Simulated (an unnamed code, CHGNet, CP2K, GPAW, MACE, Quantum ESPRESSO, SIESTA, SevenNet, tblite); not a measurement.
**CP2K on random packing of Ge16S84 (at. %) (83 atoms): settings against a plane-wave reference**

Wanted: CP2K inputs and outputs for random packing of Ge16S84 (at. %) (83 atoms), checked against a plane-wave reference.

Main program and level: CP2K 2026.2; the method is named at each step.

**1. Starting point**

The cell holds 83 atoms: 13 Ge and 70 S. Cell: a = 12.944 Å, b = 12.944 Å, c = 12.944 Å, α = 90.0°, β = 90.0°, γ = 90.0°. 83 atoms (13 Ge, 70 S) packed at random in a cube at 2.44 g/cm³ and pushed apart as soft spheres; a start for melting by ab initio MD, not an equilibrated structure. Then every atom was moved at random, 0.03 Å r.m.s. a Cartesian component.

The yardstick, on the same geometry:

```
method                 : Kohn-Sham DFT, PBE, SSSP efficiency 1.3.0 pseudopotentials, plane waves (Quantum ESPRESSO 7.5); sssp-pbe-1.3.0-efficiency, cutoffs 45/360 Ry, Γ point
r.m.s. force component : 0.8105 eV/Å
longest force          : 3.02 eV/Å
pressure               : -6.826 GPa
time                   : 17 min on 4 MPI ranks of Intel Xeon Platinum 8259CL at 2.50GHz (Skylake/Cascade Lake), shared host
CPU time               : 67 min
```

**2. PBE, DZVP-MOLOPT-SR, 350/50 Ry, diagonalisation**

Method: Kohn-Sham DFT, PBE, GTH-PBE pseudopotentials, Gaussian and plane waves, DZVP-MOLOPT-SR-GTH, diagonalisation.

The input, input.inp:

```
&GLOBAL
  PROJECT cell
  RUN_TYPE ENERGY_FORCE
  PRINT_LEVEL LOW
&END GLOBAL
&FORCE_EVAL
  METHOD QS
  STRESS_TENSOR ANALYTICAL
  &DFT
    BASIS_SET_FILE_NAME BASIS_MOLOPT
    POTENTIAL_FILE_NAME GTH_POTENTIALS
    &MGRID
      CUTOFF 350
      REL_CUTOFF 50
    &END MGRID
    &QS
      EPS_DEFAULT 1.0E-12
    &END QS
    &SCF
      SCF_GUESS ATOMIC
      EPS_SCF 5.0E-06
      MAX_SCF 200
      ADDED_MOS 14
      &DIAGONALIZATION
        ALGORITHM STANDARD
      &END DIAGONALIZATION
      &SMEAR ON
        METHOD FERMI_DIRAC
        ELECTRONIC_TEMPERATURE [K] 580
      &END SMEAR
      &MIXING
        METHOD BROYDEN_MIXING
        ALPHA 0.3
        NBROYDEN 12
      &END MIXING
      &PRINT
        &RESTART OFF
        &END RESTART
      &END PRINT
    &END SCF
    &XC
      &XC_FUNCTIONAL PBE
      &END XC_FUNCTIONAL
    &END XC
    &PRINT
      &MULLIKEN ON
      &END MULLIKEN
      &HIRSHFELD ON
        SHAPE_FUNCTION DENSITY
      &END HIRSHFELD
      &MO ON
        EIGENVALUES T
        OCCUPATION_NUMBERS T
        MO_INDEX_RANGE 225 248
        &EACH
          QS_SCF 0
        &END EACH
        ADD_LAST NUMERIC
      &END MO
    &END PRINT
  &END DFT
  &SUBSYS
    &CELL
      A 12.94450 0.00000 0.00000
      B 0.00000 12.94450 0.00000
      C 0.00000 0.00000 12.94450
    &END CELL
    &COORD
      SCALED
      Ge 0.28153 0.08734 0.96950
      Ge 0.15948 0.74855 0.82765
      Ge 0.55773 0.11187 0.30523
      Ge 0.57144 0.59363 0.57912
      Ge 0.21429 0.35200 0.15525
      Ge 0.92901 0.23526 0.29890
      Ge 0.32140 0.35235 0.44852
      Ge 0.83156 0.78455 0.64114
      Ge 0.00406 0.04258 0.95174
      Ge 0.43807 0.68624 0.74377
      Ge 0.46410 0.15297 0.12334
      Ge 0.10970 0.55508 0.55487
      Ge 0.19544 0.92116 0.19982
      S 0.82037 0.96806 0.36842
      S 0.14896 0.04962 0.32829
      S 0.97709 0.67377 0.48019
      S 0.35574 0.19699 0.73893
      S 0.13761 0.22506 0.76247
      S 0.98438 0.58862 0.20609
      S 0.97347 0.03787 0.70080
      S 0.59221 0.50102 0.32685
      S 0.61061 0.41444 0.82957
      S 0.95137 0.84532 0.86866
      S 0.90235 0.44307 0.89438
      S 0.16293 0.03625 0.76198
      S 0.40182 0.72520 0.31526
      S 0.53256 0.56067 0.06827
      S 0.66559 0.74843 0.73504
      S 0.01181 0.44052 0.07895
      S 0.09841 0.84820 0.98969
      S 0.79444 0.51624 0.31571
      S 0.53949 0.85655 0.17055
      S 0.07687 0.15024 0.17956
      S 0.75008 0.93170 0.05582
      S 0.89370 0.14453 0.57490
      S 0.54090 0.97633 0.68686
      S 0.22756 0.69530 0.08837
      S 0.33093 0.72217 0.91042
      S 0.71723 0.63804 0.45270
      S 0.45784 0.06883 0.84705
      S 0.62297 0.32582 0.53426
      S 0.36698 0.47157 0.74559
      S 0.20619 0.39069 0.95635
      S 0.31221 0.51772 0.35093
      S 0.35034 0.52583 0.17129
      S 0.30575 0.57632 0.54550
      S 0.46690 0.32706 0.64979
      S 0.71428 0.24407 0.30553
      S 0.60217 0.87392 0.87796
      S 0.20089 0.66910 0.40843
      S 0.30391 0.81424 0.68444
      S 0.89722 0.76206 0.19148
      S 0.64345 0.62177 0.90268
      S 0.41227 0.01066 0.40651
      S 0.81516 0.60457 0.73232
      S 0.19878 0.59981 0.72448
[... 23 atom lines left out ...]
      S 0.00709 0.90347 0.35470
      S 0.11429 0.24421 0.37329
      S 0.75270 0.41112 0.99123
      S 0.69240 0.80159 0.25211
    &END COORD
    &KIND Ge
      BASIS_SET DZVP-MOLOPT-SR-GTH-q4
      POTENTIAL GTH-PBE-q4
    &END KIND
    &KIND S
      BASIS_SET DZVP-MOLOPT-SR-GTH-q6
      POTENTIAL GTH-PBE-q6
    &END KIND
  &END SUBSYS
  &PRINT
    &FORCES ON
    &END FORCES
    &STRESS_TENSOR ON
    &END STRESS_TENSOR
  &END PRINT
&END FORCE_EVAL
```

The run is started by

```console
$ OMP_NUM_THREADS=2 cp2k.psmp -i input.inp > output.txt
```

Numbers of over 12 decimals in the logs are rounded to 6 here.

Log:

```text
CP2K| version string:                                       CP2K version 2026.2
 CP2K| Input file name                                                 input.inp
 GLOBAL| Basis set file name                                        BASIS_MOLOPT
 GLOBAL| Potential file name                                      GTH_POTENTIALS
 GLOBAL| Run type                                                   ENERGY_FORCE
 GLOBAL| Total number of message passing processes                             1
 GLOBAL| Number of threads for this process                                    2
 TOTAL NUMBERS AND MAXIMUM NUMBERS
  Total number of            - Atomic kinds:                                   2
                             - Atoms:                                         83
                             - Shell sets:                                    83
                             - Shells:                                       415
                             - Primitive Cartesian functions:                332
                             - Cartesian basis functions:                   1162
                             - Spherical basis functions:                   1079
  Maximum angular momentum of- Orbital basis functions:                        2
                             - Local part of the GTH pseudopotential:          0
                             - Non-local part of the GTH pseudopotential:      4
 SCF PARAMETERS         Density guess:                                    ATOMIC
                        max_scf:                                             200
                        eps_scf:                                        5.00E-06
                        added MOs                                        14    0
                        Mixing method:                            BROYDEN_MIXING
                                                charge density mixing in g-space
                        Smear method:                                FERMI_DIRAC
                        Electronic temperature [K]:                        580.0
                        Electronic temperature [a.u.]:                  1.84E-03
                        Accuracy threshold:                             1.00E-10
 Extrapolation method: initial_guess
 Number of electrons:                                                        472
 Number of occupied orbitals:                                                236
 Number of molecular orbitals:                                               250
 Number of orbital functions:                                               1079
 Number of independent orbital functions:                                   1079
 SCF WAVEFUNCTION OPTIMIZATION
  Step     Update method      Convergence         Total energy    Change
 *** the last MO => Add more MOs for proper smearing.                   ***
     1 NoMix/Diag. 0.30E+00     0.53929852      -762.4860709776 -7.62E+02
 *** the last MO => Add more MOs for proper smearing.                   ***
     2 Broy./Diag. 0.30E+00     0.84406675      -763.3904729843 -9.04E-01
 *** the last MO => Add more MOs for proper smearing.                   ***
     3 Broy./Diag. 0.30E+00     0.86357624      -764.6772096068 -1.29E+00
[...]
4 Broy./Diag. 0.30E+00     0.38786929      -765.5111485573 -8.34E-01
[...]
*** the last MO => Add more MOs for proper smearing.                   ***
    28 Broy./Diag. 0.30E+00     0.00000629      -762.9974230395  1.27E-05
 *** the last MO => Add more MOs for proper smearing.                   ***
    29 Broy./Diag. 0.30E+00     0.00000291      -762.9974134800  9.56E-06
  *** SCF run converged in    29 steps ***
  Electronic density on regular grids:       -472.0000000000        0.0000000000
  Core density on regular grids:              471.9999999993       -0.0000000007
  Total charge density on r-space grids:       -0.0000000007
  Total charge density g-space grids:          -0.0000000007
  Overlap energy of the core charge distribution:               7.0619e-10
  Self energy of the core charge distribution:              -1801.227485
  Core Hamiltonian energy:                                    394.282467
  Hartree energy:                                             810.870487
  Exchange-correlation energy:                               -166.898060
  Electronic entropic energy:                                  -0.024822
  Fermi energy:                                                 0.086335
  Total energy:                                              -762.997413
  Total energy (extrapolated to T->0):                       -762.985003
 MO| EIGENVALUES AND OCCUPATION NUMBERS
 MO|
 MO|  Index      Eigenvalue [a.u.]        Eigenvalue [eV]             Occupation
 MO|    225               0.075686               2.059514               1.993949
 MO|    226               0.077579               2.111037               1.983128
 MO|    227               0.078643               2.139992               1.970084
[...]
MO|    247               0.095728               2.604878               0.011953
 MO|    248               0.097476               2.652453               0.004631
 MO| Sum:                                                             472.000000
 MO| E(Fermi):            0.086335 a.u.          2.349283 eV
 !-----------------------------------------------------------------------------!
                     Mulliken Population Analysis
 #  Atom  Element  Kind  Atomic population                           Net charge
       1     Ge       1          3.670358                              0.329642
       2     Ge       1          3.784769                              0.215231
       3     Ge       1          3.706392                              0.293608
[...]
82     S        2          5.926054                              0.073946
      83     S        2          5.943379                              0.056621
 # Total charge                            472.000000                  0.000000
 !-----------------------------------------------------------------------------!
 !-----------------------------------------------------------------------------!
                           Hirshfeld Charges
  #Atom  Element  Kind  Ref Charge     Population                    Net charge
      1       Ge     1       4.000          3.752                         0.248
      2       Ge     1       4.000          3.858                         0.142
      3       Ge     1       4.000          3.822                         0.178
[...]
82       S      2       6.000          5.955                         0.045
     83       S      2       6.000          5.963                         0.037
  Total Charge                                                            0.000
 !-----------------------------------------------------------------------------!
 ENERGY| Total FORCE_EVAL ( QS ) energy [hartree]           -762.997407
 FORCES| Atomic forces [hartree/bohr]
 FORCES|   Atom     x               y               z               |f|
 FORCES|      1  2.24158476E-02  5.16853342E-03 -1.54639729E-02   2.77185573E-02
 FORCES|      2 -4.09806598E-03 -1.95470033E-03  7.10632086E-03   8.43295882E-03
 FORCES|      3 -4.29568730E-03 -3.89263897E-03  1.22388992E-02   1.35423861E-02
[...]
FORCES|     82  1.21624513E-02 -1.14866493E-02 -1.96367708E-02   2.57967266E-02
 FORCES|     83 -4.25533740E-02  1.53174996E-02 -3.57968013E-02   5.76786478E-02
 FORCES| Sum     4.90167745E-06 -1.03662109E-06 -2.11775655E-06
 FORCES| Total atomic force                                       5.43929388E-06
 STRESS| Analytical stress tensor [bar]
 STRESS|                        x                   y                   z
 STRESS|      x       -7.53423956498E+04   4.74970230289E+03  -3.16529337771E+03
 STRESS|      y        4.74970230289E+03  -5.49321745728E+04   6.08712498267E+03
 STRESS|      z       -3.16529337771E+03   6.08712498267E+03  -6.29071714774E+04
 STRESS| 1/3 Trace                                            -6.43939139000E+04
```

Banners, paths, timers and routine set-up lines are dropped from the logs unmarked, and long logs keep their key lines alone; longer cuts are marked.

Numbers from this run, and their distance from the reference:

| Item | Value |
| --- | --- |
| r.m.s. force component | 0.7846 eV/Å |
| r.m.s. difference of force components | 56.52 meV/Å |
| longest difference of force vectors | 192.9 meV/Å |
| force difference over r.m.s. force | 6.974 % |
| slope of forces against the reference's | 0.9662 |
| correlation of force components | 0.998 |
| pressure | -6.439 GPa |
| pressure difference | 0.3863 GPa |

Length of the force difference by element (eV/Å):

```
element  atoms   mean  most
     Ge     13  0.083  0.13
      S     70  0.092  0.19
```

The surroundings of S83, which bears the longest force, nearest first, numbered as they follow in the input and with coordinates relative to it.

```
atom      x      y      z  distance (Å)  Hirshfeld charge (e)     Fx     Fy  Fz (eV/Å)
 S83   0.00   0.00   0.00          0.00                  0.04  -2.19   0.79      -1.84
 S32  -1.98   0.71  -1.06          2.35                 -0.07   1.26  -1.15       2.21
 S74   0.70  -0.73  -2.22          2.44                  0.10   0.81  -0.13       0.87
 S52   2.65  -0.51  -0.78          2.81                 -0.04   0.49  -0.25       0.09
 S14   1.66   2.15   1.51          3.11                 -0.03   1.63  -0.03      -1.84
 S34   0.75   1.68  -2.54          3.14                  0.04   0.24   0.74      -0.88
 S39   0.32  -2.12   2.60          3.37                 -0.02  -0.02  -0.40      -0.16
 S61  -1.17   0.38   3.49          3.70                 -0.14   0.08  -0.57       0.93
 S58   2.33   2.89  -0.78          3.79                 -0.02  -0.62  -0.49       1.43
```

Forces lie 7.0 % from the reference's.

**3. A run with a doubtful setting**

input.inp: that of step 2 with these lines changed.

```diff
@@ -9,4 +9,4 @@
   &DFT
-    BASIS_SET_FILE_NAME BASIS_MOLOPT
-    POTENTIAL_FILE_NAME GTH_POTENTIALS
+    BASIS_SET_FILE_NAME BASIS_MOLOPT_UZH
+    POTENTIAL_FILE_NAME POTENTIAL_UZH
     &MGRID
@@ -20,4 +20,4 @@
       SCF_GUESS ATOMIC
-      EPS_SCF 5.0E-06
-      MAX_SCF 200
+      EPS_SCF 1.0E-06
+      MAX_SCF 80
       ADDED_MOS 14
@@ -31,5 +31,4 @@
       &MIXING
-        METHOD BROYDEN_MIXING
-        ALPHA 0.3
-        NBROYDEN 12
+        METHOD DIRECT_P_MIXING
+        ALPHA 0.8
       &END MIXING
@@ -72,3 +71,3 @@
     &KIND Ge
-      BASIS_SET DZVP-MOLOPT-SR-GTH-q4
+      BASIS_SET DZVP-MOLOPT-PBE-GTH-q4
       POTENTIAL GTH-PBE-q4
@@ -76,3 +75,3 @@
     &KIND S
-      BASIS_SET DZVP-MOLOPT-SR-GTH-q6
+      BASIS_SET DZVP-MOLOPT-PBE-GTH-q6
       POTENTIAL GTH-PBE-q6
```

Log:

```text
CP2K| version string:                                       CP2K version 2026.2
 CP2K| Input file name                                                 input.inp
 GLOBAL| Basis set file name                                    BASIS_MOLOPT_UZH
 GLOBAL| Potential file name                                       POTENTIAL_UZH
 GLOBAL| Run type                                                   ENERGY_FORCE
 GLOBAL| Total number of message passing processes                             1
 GLOBAL| Number of threads for this process                                    2
[... lines left out ...]
                        Smear method:                                FERMI_DIRAC
[... lines left out ...]
 Number of electrons:                                                        472
[... lines left out ...]
  Step     Update method    Convergence         Total energy    Change
[... lines left out ...]
  Core density on regular grids:              471.9999999993       -0.0000000007
  Total charge density on r-space grids:       -0.0000000007
  Total charge density g-space grids:          -0.0000000007
  Overlap energy of the core charge distribution:               7.2739e-10
  Self energy of the core charge distribution:              -1800.675086
  Core Hamiltonian energy:                                    677.217293
  Hartree energy:                                            2179.645646
  Exchange-correlation energy:                               -213.065256
  Electronic entropic energy:                                  -0.00518549
  Fermi energy:                                                -3.999098
  Total energy:                                               843.119732
  Total energy (extrapolated to T->0):                        843.122325
 *   ___                                                                       *
 *  /   \                                                                      *
 * [ABORT]                                                                     *
 *  \___/     SCF run NOT converged. To continue the calculation regardless,   *
 *    |             please set the keyword IGNORE_CONVERGENCE_FAILURE.         *
 *  O/|                                                                        *
 * /| |                                                                        *
```

The run stopped without converging, so its numbers are no property of the system. The fault in the input: mixing far too strong (mixer DIRECT_P_MIXING and mixing weight 0.8).

**4. Outcome**

```yaml
force_difference_from_the_reference: CP2K PBE, DZVP-MOLOPT-SR, 350/50 Ry, diagonalisation, 7.0 %
```

**Reading.** The PBE run in local orbitals differs by 7.0 % (CP2K PBE, DZVP-MOLOPT-SR, 350/50 Ry, diagonalisation); basis, grid and potentials can all enter. The potentials hold different valence shells: 602 electrons in the reference, 472 in CP2K with DZVP-MOLOPT-SR; this bears on differences. The reference's pressure holds the uncorrected Pulay stress of its 45 Ry basis, so small pressure differences, and their order, may be the reference's own error. The reference's pressure of -6.8 GPa belongs to a cell and atoms that aren't relaxed at this level. The electronic-structure runs sample only Γ, in a cell whose shortest periodic width is 13 Å, which is coarse for a cell with partly filled levels.

[Also dropped from logs without a mark: logging warnings of Python, and SIESTA's first energy breakdown and zero terms.]

[Logs are printed without paths, hosts, clocks, repeated set-up lines and the standing remarks that a program may print on its own settings, such as how far it seeks lower states.]

[Hosts, paths, dates, database ids (printed as entryN), source tags and the programs' standing remarks are cut or masked in the printed files.]
